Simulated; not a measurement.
## The 2H-VSSe monolayer between two gates

Aim: charge, voltage and capacitance of the 2H-VSSe monolayer in a field-effect set-up.

Method: plane-wave DFT, PBE-D3(BJ), built-in PAW.

This is a report of a sequence of runs, with most program output left out.

## 1. Starting point

The cell holds 3 atoms: 1 Se, 1 V and 1 S. Cell: a = 3.250 Å, b = 3.250 Å, c = 37.766 Å, α = 90.0°, β = 90.0°, γ = 120.0°. Vacuum lies along c.

## 2. Relaxing the slab

The starting cell is a guess, so the in-plane lattice and the atoms are relaxed first, with the slab cut off from its images along the normal.

Input file input.yaml:

```yaml
crystal:
  lattice:
    - [3.25, 0.0, 0.0]
    - [-1.625, 2.8145825623, 0.0]
    - [0.0, 0.0, 37.7660927913]
  atoms:
    - { symbol: Se, position: [0.3333333333, 0.6666666667, 0.4554349875] }
    - { symbol: V, position: [0.0, 0.0, 0.5029758306], spin: 1.0 }
    - { symbol: S, position: [0.3333333333, 0.6666666667, 0.5445650125] }
  periodic: [true, true, false]
magnetization:
  spin_polarized: true
kpoints:
  mp_grid: { grid: [12, 12, 1] }
hamiltonian:
  xc: pbe
  dispersion: d3bj
scf:
  occupations: { method: fermi_dirac, width: 0.05 }
  convergence: { dr2_threshold: 1.0e-09 }
relax:
  f_tol: 0.004
  max_steps: 90
  cell: {}
output:
  write_potential: true
  write_density: true
  volumetric_format: npy
```

Launch:

```sh
dft run input.yaml --threads 4 --pin off --max-ram 12288MiB --backend cpu --events-out ev --progress --plain --runs-dir out
```

The job ended after 61 s (4 threads of Arm Neoverse V1, shared host; peak memory 0.8 GiB; 3.9 min of CPU time).

Step by step:

| step | energy less that of the first step (eV) | largest force component (eV/Å) | volume (Å³) |
| --- | --- | --- | --- |
| 1 | 0.0000 | 1.9252 | 345.46 |
| 2 | -0.2481 | 0.9526 | 346.63 |
| 3 | -0.2896 | 0.1891 | 341.23 |
| 4 | -0.2921 | 0.0405 | 339.18 |
| 5 | -0.2922 | 0.0028 | 338.87 |
| 6* | -0.2920 | 0.0028 | 338.87 |

Relaxation steps marked * repeat the geometry before them on a plane-wave basis chosen anew for their cell, so energy and pressure can jump there.

The run keeps the 6 symmetry operations that it works with, so distortions that break them were not tested.

| cell as run | before | after | change |
| --- | --- | --- | --- |
| a (Å) | 3.250 | 3.219 | -1.0 % |
| b (Å) | 3.250 | 3.219 | -1.0 % |

The atoms that moved most (Å, along periodic axes as changes of fractional coordinates times the final cell, across vacuum about the mean position):

| atom | dx | dy | dz | length |
| --- | --- | --- | --- | --- |
| S3 | 0.000 | 0.000 | -0.143 | 0.143 |
| Se1 | 0.000 | 0.000 | 0.138 | 0.138 |

Final coordinates:

```cif
data_structure
_symmetry_space_group_name_H-M 'P 1'
_symmetry_Int_Tables_number 1
_cell_length_a 3.2188
_cell_length_b 3.2188
_cell_length_c 37.7661
_cell_angle_alpha 90.000
_cell_angle_beta 90.000
_cell_angle_gamma 120.000
_cell_volume 338.87
loop_
_atom_site_label
_atom_site_type_symbol
_atom_site_fract_x
_atom_site_fract_y
_atom_site_fract_z
_atom_site_occupancy
Se1 Se 0.33333 0.66667 0.45908 1
V2 V 0.00000 0.00000 0.50311 1
S3 S 0.33333 0.66667 0.54079 1
```

This step gave:

| Item | Value |
| --- | --- |
| energy at zero smearing | -9286.8706 eV |
| total moment | 0.9143 μB |
| site moments | -0.04779, 0.7490, -0.001348 μB |

Site moment by atom:

| atom | site moment (μB) |
| --- | --- |
| Se1 | -0.048 |
| V2 | 0.749 |
| S3 | -0.001 |

The lattice constant a goes from 3.250 to 3.219 Å.

## 3. Gated layer, added electrons 0

The slab is cut off from its images along the normal. A charged sheet stands for each gate, the layer takes the opposite charge, and a barrier ahead of the sheet keeps electrons from leaking to it. The uncharged case sets the zero; a dense mesh is needed because few carriers fill a small part of the zone.

The cell differs from the one that the last finished run ended in (c 37.766 → 36.486 Å).

Input file input.yaml:

```yaml
crystal:
  lattice:
    - [3.2188411926, 0.0, 0.0]
    - [-1.6094205963, 2.7875982435, 0.0]
    - [0.0, 0.0, 36.4860699174]
  atoms:
    - { symbol: Se, position: [0.3333333333, 0.6666666667, 0.4577089294], spin: -0.05 }
    - { symbol: V, position: [0.0, 0.0, 0.5032855135], spin: 0.75 }
    - { symbol: S, position: [0.3333333333, 0.6666666667, 0.5422910706] }
  periodic: [true, true, false]
  symmetry: { detect: true }
magnetization:
  spin_polarized: true
kpoints:
  mp_grid: { grid: [54, 54, 1] }
  band_path:
    path: [[0, 0, 0], [0.5, 0, 0], [0.33333333, 0.33333333, 0], [0, 0, 0]]
    npoints: 16
hamiltonian:
  xc: pbe
  dispersion: d3bj
scf:
  occupations: { method: fermi_dirac, width: 0.02585 }
  convergence: { dr2_threshold: 1.0e-10 }
output:
  forces: true
  eigenvalues: true
  dos: { projected: true, e_range: [-3, 3], de: 0.01 }
  write_potential: true
  write_density: true
  volumetric_format: npy
  elf: true
external_charges:
  - { charge: 0, barrier: 10, axis: 3, height: 22.786, sigma: 0.25 }
  - { charge: 0, barrier: 10, axis: 3, height: 13.7, sigma: 0.25 }
```

Run time: 3.5 min. Hardware: 4 threads; peak memory 2.9 GiB.

This step gave:

- energy at zero smearing: -9286.8543 eV
- total moment: 0.9592 μB
- site moments: -0.05067, 0.7821, 7.21e-4 μB
- potential beyond the upper barrier and gate, less the barrier, from the Fermi level: 5.704 eV

Running mean over a fixed 2.8 Å (it still follows the layers) of the planar mean; beyond a gate it holds the 10 eV model barrier. The electron's electrostatic potential energy less the Fermi level by z:

z (Å), electron's electrostatic potential energy less the Fermi level (eV) and a bar from the least value:
```
        4       15.2 #############################
        5       15.2 #############################
        6       15.2 #############################
        7       15.2 #############################
        8       15.2 #############################
        9       15.2 #############################
       10       15.2 #############################
       11       15.2 #############################
       12       15.2 #############################
       13       12.8 ##########################
       14        9.0 #####################
       15        3.7 ##############
       16       -0.5 #########
       17       -4.7 ###
       18       -6.8 #
       19       -7.3 
       20       -3.1 #####
       21        1.6 ############
       22        7.5 ###################
       23       11.5 ########################
       24       14.9 #############################
       25       15.7 ##############################
       26       15.7 ##############################
       27       15.7 ##############################
       28       15.7 ##############################
       29       15.7 ##############################
       30       15.7 ##############################
       31       15.7 ##############################
       32       15.7 ##############################
       33       15.7 ##############################
```

The density of states has structure finer than the step of the table below, so its rows give means over 0.2 eV, whole bins alone (the curve runs from -3 to 1.99 eV). Peaks (eV: height): total -2.13: 4.05, -1.74: 4.11, -1.54: 8.30, -1.38: 8.21, -0.88: 3.69, -0.53: 4.50, 1.30: 7.59; up -2.52: 2.23, -2.13: 2.95, -2.07: 2.29, -1.54: 7.91, -0.53: 4.10, 1.24: 3.67, 1.30: 7.59; down -2.32: 1.88, -1.74: 3.70, -1.68: 2.49, -1.38: 6.20, -0.88: 2.71, 0.28: 3.59.

The density of states by energy, zero at the Fermi level; means over each step; values in states/eV a cell:

| energy (eV) | total | up | down |
| --- | --- | --- | --- |
| -2.8 | 2.28 | 1.25 | 1.04 |
| -2.6 | 2.71 | 1.55 | 1.15 |
| -2.4 | 2.79 | 1.34 | 1.45 |
| -2.2 | 2.77 | 1.54 | 1.24 |
| -2.0 | 1.89 | 0.861 | 1.03 |
| -1.8 | 2.08 | 0.608 | 1.47 |
| -1.6 | 2.85 | 2.22 | 0.627 |
| -1.4 | 5.24 | 2.47 | 2.77 |
| -1.2 | 3.49 | 1.73 | 1.76 |
| -1.0 | 2.56 | 1.34 | 1.22 |
| -0.8 | 2.02 | 0.619 | 1.40 |
| -0.6 | 2.30 | 1.79 | 0.511 |
| -0.4 | 1.67 | 1.65 | 0.0213 |
| -0.2 | 0.823 | 0.823 | 0 |
| 0.0 | 0.878 | 0.352 | 0.526 |
| 0.2 | 1.67 | 0 | 1.67 |
| 0.4 | 1.47 | 0 | 1.47 |
| 0.6 | 0.840 | 0 | 0.840 |
| 0.8 | 0.752 | 0.372 | 0.380 |
| 1.0 | 1.17 | 1.05 | 0.122 |
| 1.2 | 2.26 | 2.26 | 0 |
| 1.4 | 2.76 | 2.76 | 0 |
| 1.6 | 1.13 | 1.13 | 0 |
| 1.8 | 1.21 | 0.768 | 0.442 |

Projected DOS per atom over height of the atomic layer and energy from the Fermi level. Layers: Se V S from below.

Ten even steps from '0' (0.03 states/eV) to '9' (2.25 states/eV), each cell a mean:
```
180
020
180
180
040
020
030
060
030
020
050
161
431
532
957
644
222
222
244
244
234
224
```
Columns: height of the atomic layer (Å) from 16.7 to 19.8 (not evenly spaced); rows upwards: energy from the Fermi level (eV) from -2.98 to 1.97.

Projected DOS per atom, spin up over height of the atomic layer and energy from the Fermi level. Layers: Se V S from below.

Values in states/eV, 22 rows by 3 columns, each cell a mean:
```
0.19 0.39 0.10
0.25 0.62 0.11
0.45 1.83 0.22
0.36 1.88 0.19
0.06 0.85 0.05
0.01 0.22 0.01
0.00 0.00 0.00
0.00 0.00 0.00
0.00 0.14 0.05
0.03 0.55 0.13
0.14 1.20 0.23
0.17 1.16 0.28
0.22 0.43 0.13
0.63 0.54 0.24
0.81 0.61 0.44
1.20 0.84 0.84
0.27 0.16 0.13
0.27 0.30 0.23
0.26 0.68 0.53
0.30 0.61 0.54
0.33 0.51 0.52
0.34 0.35 0.48
```
Columns: height of the atomic layer (Å) from 16.7 to 19.8 (not evenly spaced); rows upwards: energy from the Fermi level (eV) from -2.98 to 1.97.

Projected DOS per atom, spin down over height of the atomic layer and energy from the Fermi level. Layers: Se V S from below.

Ten even steps from '_' (0.00 states/eV) to '@' (1.52 states/eV), each cell a mean:
```
..@@__
______
______
______
______
__::__
__++__
__@@..
__==__
______
______
....__
++--..
==....
@@==%%
..__..
::----
..::::
::::--
::----
::::--
::..::
```
Columns: height of the atomic layer (Å) from 16.7 to 19.8 (not evenly spaced); rows upwards: energy from the Fermi level (eV) from -2.98 to 1.97.

Deep bands are left out, so band numbers here count from the lowest band kept and differ from the log's. Electronic bands along the path, in eV, zero at the Fermi level; # counts the bands kept:

| point | up #5 | up #6 | up #7 | up #8 | down #4 | down #5 | down #6 | down #7 |
| --- | --- | --- | --- | --- | --- | --- | --- | --- |
| Γ | -0.86 | -0.86 | 0.02 | 2.55 | -1.75 | -0.49 | -0.49 | 0.95 |
| halfway | -1.36 | -1.23 | -0.52 | 1.37 | -1.87 | -1.29 | -0.88 | 0.33 |
| M | -1.54 | -0.84 | -0.76 | 1.06 | -2.33 | -1.40 | -0.77 | 0.03 |
| halfway | -2.45 | -1.53 | -0.34 | 0.97 | -2.78 | -2.33 | -1.39 | 0.45 |
| K | -3.20 | -1.61 | -0.13 | 0.71 | -3.26 | -3.15 | -1.44 | 0.70 |
| halfway | -1.74 | -1.12 | -0.50 | 1.25 | -2.40 | -1.51 | -0.98 | 0.32 |
| Γ | -0.86 | -0.86 | 0.02 | 2.55 | -1.75 | -0.49 | -0.49 | 0.95 |

Site moment by atom:

| atom | site moment (μB) |
| --- | --- |
| Se1 | -0.051 |
| V2 | 0.782 |
| S3 | 0.001 |

Spin density in the ca plane at fractional y = 0.667, with atoms of Se and S within 0.2 Å of it.

Values in units of 1e-2 e/Å³, 5 rows by 16 columns, each cell a mean:
```
 0.0  0.0  0.0  0.0  0.0 -0.2  0.6  6.7  1.1  0.1  0.0  0.0  0.0  0.0  0.0  0.0
 0.0  0.0  0.0  0.0 -0.1 -0.5  0.2  4.2  0.5  0.0  0.1  0.0  0.0  0.0  0.0  0.0
 0.0  0.0  0.0  0.0 -0.2 -0.5 -1.0  0.5 -0.9  1.4  0.4  0.0  0.0  0.0  0.0  0.0
 0.0  0.0  0.0  0.0 -0.2  0.2 -1.1 -0.1 -0.9  2.4  0.5  0.0  0.0  0.0  0.0  0.0
 0.0  0.0  0.0  0.0 -0.1 -0.8 -0.4  2.6 -0.1  0.2  0.2  0.0  0.0  0.0  0.0  0.0
```
Columns run along c (16.0 Å, from fractional 0.30 to 0.74 of the cell), rows up along a (3.2 Å). Atoms in or near the plane, at fractional coordinates: Se at (0.46, 0.33), S at (0.54, 0.33).

Valence density in the ca plane at fractional y = 0.667, with atoms of Se and S within 0.2 Å of it. It is the smooth field of the valence electrons, not physical close to the nuclei.

Values in e/Å³, 5 rows by 16 columns, each cell a mean:
```
 0  0  0  0  0  0  0  0  0  0  0  0  0  0  0  0
 0  0  0  0  0  0  0  0  0  0  0  0  0  0  0  0
 0  0  0  0  0  6  3  0  1  1  0  0  0  0  0  0
 0  0  0  0  0 12  5  0  1  1  0  0  0  0  0  0
 0  0  0  0  0  1  1  0  1  0  0  0  0  0  0  0
```
Columns run along c (16.0 Å, from fractional 0.30 to 0.74 of the cell), rows up along a (3.2 Å). Atoms in or near the plane, at fractional coordinates: Se at (0.46, 0.33), S at (0.54, 0.33).

ELF of down spins in the ca plane at fractional y = 0.667, with atoms of Se and S within 0.2 Å of it. It is the smooth field of the valence electrons, not physical close to the nuclei.

Ten even steps from '0' (0.00) to '9' (0.91), each cell a mean:
```
00000000000011234421111333210000000000000000
00000000000001223311101232100000000000000000
00000000001246777752015787653100000000000000
00000000013689887874248888997410000000000000
00000000025899843674258526998631000000000000
00000000025899842674258415998631000000000000
00000000014789976874258878997520000000000000
00000000001357777762126888764100000000000000
```
Columns run along c (16.0 Å, from fractional 0.30 to 0.74 of the cell), rows up along a (3.2 Å). Atoms in or near the plane, at fractional coordinates: Se at (0.46, 0.33), S at (0.54, 0.33).

There is no gap.

## 4. Gated layer, added electrons 1×10¹³ per cm²

Edit input.yaml of step 3 so:

```diff
@@ -13,2 +13,3 @@
   spin_polarized: true
+total_charge: -0.008972
 kpoints:
@@ -27,3 +28,2 @@
   eigenvalues: true
-  dos: { projected: true, e_range: [-3, 3], de: 0.01 }
   write_potential: true
@@ -31,5 +31,6 @@
   volumetric_format: npy
-  elf: true
 external_charges:
   - { charge: 0, barrier: 10, axis: 3, height: 22.786, sigma: 0.25 }
+  - { charge: 0.004486, axis: 3, height: 24.286, sigma: 0.42 }
   - { charge: 0, barrier: 10, axis: 3, height: 13.7, sigma: 0.25 }
+  - { charge: 0.004486, axis: 3, height: 12.2, sigma: 0.42 }
```

It took 3.5 min on 4 threads; peak memory 2.9 GiB; 14 min of CPU time.

This step gave:

| Item | Value |
| --- | --- |
| energy at zero smearing | -9286.9020 eV |
| total moment | 0.9588 μB |
| site moments | -0.05044, 0.7816, 8.80e-4 μB |
| potential beyond the upper barrier and gate, less the barrier, from the Fermi level | 5.386 eV |

Deep bands are left out, so band numbers here count from the lowest band kept and differ from the log's. Electronic bands along the path, in eV, zero at the Fermi level; # counts the bands kept:

| point | up #5 | up #6 | up #7 | up #8 | down #4 | down #5 | down #6 | down #7 |
| --- | --- | --- | --- | --- | --- | --- | --- | --- |
| Γ | -0.86 | -0.86 | 0.01 | 2.55 | -1.75 | -0.50 | -0.50 | 0.94 |
| halfway | -1.38 | -1.24 | -0.53 | 1.36 | -1.87 | -1.31 | -0.89 | 0.33 |
| M | -1.56 | -0.85 | -0.76 | 1.06 | -2.33 | -1.42 | -0.78 | 0.02 |
| halfway | -2.46 | -1.55 | -0.34 | 0.96 | -2.79 | -2.34 | -1.40 | 0.45 |
| K | -3.21 | -1.62 | -0.14 | 0.70 | -3.27 | -3.16 | -1.45 | 0.69 |
| halfway | -1.75 | -1.13 | -0.51 | 1.24 | -2.41 | -1.52 | -0.99 | 0.31 |
| Γ | -0.86 | -0.86 | 0.01 | 2.55 | -1.75 | -0.50 | -0.50 | 0.94 |

Against the uncharged case this takes +0.32 V.

## 5. Gated layer, added electrons 2×10¹³ per cm²

Edit input.yaml of step 4 so:

```diff
@@ -13,3 +13,3 @@
   spin_polarized: true
-total_charge: -0.008972
+total_charge: -0.017946
 kpoints:
@@ -33,4 +33,4 @@
   - { charge: 0, barrier: 10, axis: 3, height: 22.786, sigma: 0.25 }
-  - { charge: 0.004486, axis: 3, height: 24.286, sigma: 0.42 }
+  - { charge: 0.008973, axis: 3, height: 24.286, sigma: 0.42 }
   - { charge: 0, barrier: 10, axis: 3, height: 13.7, sigma: 0.25 }
-  - { charge: 0.004486, axis: 3, height: 12.2, sigma: 0.42 }
+  - { charge: 0.008973, axis: 3, height: 12.2, sigma: 0.42 }
```

Elapsed: 3.3 min, on 4 threads; peak memory 2.9 GiB.

Deep bands are left out, so band numbers here count from the lowest band kept and differ from the log's. The electronic bands at the labelled points (eV, zero at the Fermi level; # counts the bands kept):

| point | up #5 | up #6 | up #7 | up #8 | down #4 | down #5 | down #6 | down #7 |
| --- | --- | --- | --- | --- | --- | --- | --- | --- |
| Γ | -0.86 | -0.86 | 0.00 | 2.54 | -1.76 | -0.50 | -0.50 | 0.92 |
| halfway | -1.39 | -1.24 | -0.53 | 1.35 | -1.88 | -1.33 | -0.90 | 0.32 |
| M | -1.57 | -0.86 | -0.77 | 1.06 | -2.34 | -1.43 | -0.79 | 0.01 |
| halfway | -2.47 | -1.56 | -0.35 | 0.96 | -2.80 | -2.35 | -1.41 | 0.44 |
| K | -3.22 | -1.63 | -0.14 | 0.70 | -3.29 | -3.17 | -1.47 | 0.68 |
| halfway | -1.76 | -1.15 | -0.51 | 1.23 | -2.42 | -1.53 | -1.01 | 0.30 |
| Γ | -0.86 | -0.86 | 0.00 | 2.54 | -1.76 | -0.50 | -0.50 | 0.92 |

Against the uncharged case this takes +0.63 V.

## 6. Gated layer, added electrons 4×10¹³ per cm²

Edit input.yaml of step 5 so:

```diff
@@ -13,3 +13,3 @@
   spin_polarized: true
-total_charge: -0.017946
+total_charge: -0.035892
 kpoints:
@@ -33,4 +33,4 @@
   - { charge: 0, barrier: 10, axis: 3, height: 22.786, sigma: 0.25 }
-  - { charge: 0.008973, axis: 3, height: 24.286, sigma: 0.42 }
+  - { charge: 0.017946, axis: 3, height: 24.286, sigma: 0.42 }
   - { charge: 0, barrier: 10, axis: 3, height: 13.7, sigma: 0.25 }
-  - { charge: 0.008973, axis: 3, height: 12.2, sigma: 0.42 }
+  - { charge: 0.017946, axis: 3, height: 12.2, sigma: 0.42 }
```

Wall time 3.5 min (4 threads); peak memory 2.9 GiB; 14 min of CPU time.

Deep bands are left out, so band numbers here count from the lowest band kept and differ from the log's. Electronic bands along the path, in eV, zero at the Fermi level; # counts the bands kept:

| point | up #5 | up #6 | up #7 | up #8 | down #4 | down #5 | down #6 | down #7 |
| --- | --- | --- | --- | --- | --- | --- | --- | --- |
| Γ | -0.87 | -0.87 | -0.01 | 2.53 | -1.77 | -0.51 | -0.51 | 0.90 |
| halfway | -1.42 | -1.25 | -0.54 | 1.33 | -1.89 | -1.36 | -0.91 | 0.30 |
| M | -1.60 | -0.87 | -0.78 | 1.05 | -2.35 | -1.46 | -0.80 | -0.01 |
| halfway | -2.48 | -1.58 | -0.35 | 0.95 | -2.82 | -2.37 | -1.44 | 0.42 |
| K | -3.24 | -1.66 | -0.15 | 0.70 | -3.31 | -3.19 | -1.49 | 0.67 |
| halfway | -1.77 | -1.17 | -0.52 | 1.21 | -2.43 | -1.55 | -1.03 | 0.29 |
| Γ | -0.87 | -0.87 | -0.01 | 2.53 | -1.77 | -0.51 | -0.51 | 0.90 |

Against the uncharged case this takes +1.26 V.

## 7. Gated layer, added electrons 7×10¹³ per cm²

Edit input.yaml of step 6 so:

```diff
@@ -13,3 +13,3 @@
   spin_polarized: true
-total_charge: -0.035892
+total_charge: -0.06281
 kpoints:
@@ -33,4 +33,4 @@
   - { charge: 0, barrier: 10, axis: 3, height: 22.786, sigma: 0.25 }
-  - { charge: 0.017946, axis: 3, height: 24.286, sigma: 0.42 }
+  - { charge: 0.031405, axis: 3, height: 24.286, sigma: 0.42 }
   - { charge: 0, barrier: 10, axis: 3, height: 13.7, sigma: 0.25 }
-  - { charge: 0.017946, axis: 3, height: 12.2, sigma: 0.42 }
+  - { charge: 0.031405, axis: 3, height: 12.2, sigma: 0.42 }
```

Wall time 3.5 min (4 threads); peak memory 2.9 GiB.

Against the uncharged case this takes +2.19 V.

## 8. Gated layer, added electrons 11×10¹³ per cm²

Edit input.yaml of step 7 so:

```diff
@@ -13,3 +13,3 @@
   spin_polarized: true
-total_charge: -0.06281
+total_charge: -0.098702
 kpoints:
@@ -33,4 +33,4 @@
   - { charge: 0, barrier: 10, axis: 3, height: 22.786, sigma: 0.25 }
-  - { charge: 0.031405, axis: 3, height: 24.286, sigma: 0.42 }
+  - { charge: 0.049351, axis: 3, height: 24.286, sigma: 0.42 }
   - { charge: 0, barrier: 10, axis: 3, height: 13.7, sigma: 0.25 }
-  - { charge: 0.031405, axis: 3, height: 12.2, sigma: 0.42 }
+  - { charge: 0.049351, axis: 3, height: 12.2, sigma: 0.42 }
```

It took 3.4 min on 4 threads; peak memory 2.9 GiB; 13 min of CPU time.

Against the uncharged case this takes +3.43 V.

(Continued in part 2 of 2.)

[Logs are printed without paths, hosts, clocks, repeated set-up lines and the standing remarks that a program may print on its own settings, such as how far it seeks lower states.]

[Hosts, paths, dates, database ids (printed as entryN), source tags and the programs' standing remarks are cut or masked in the printed files.]

[Maps of the electrostatic potential energy from the program leave out the sawtooth potential of an applied field or a dipole correction, so their vacuum need not be flat; planar profiles and work functions include it.]

[The density of states shown here was stored with 400 of the rows of the run's finer table, so its peaks can read low, often by over a quarter, or be missed, and its means over a window can be off by a tenth or more.]
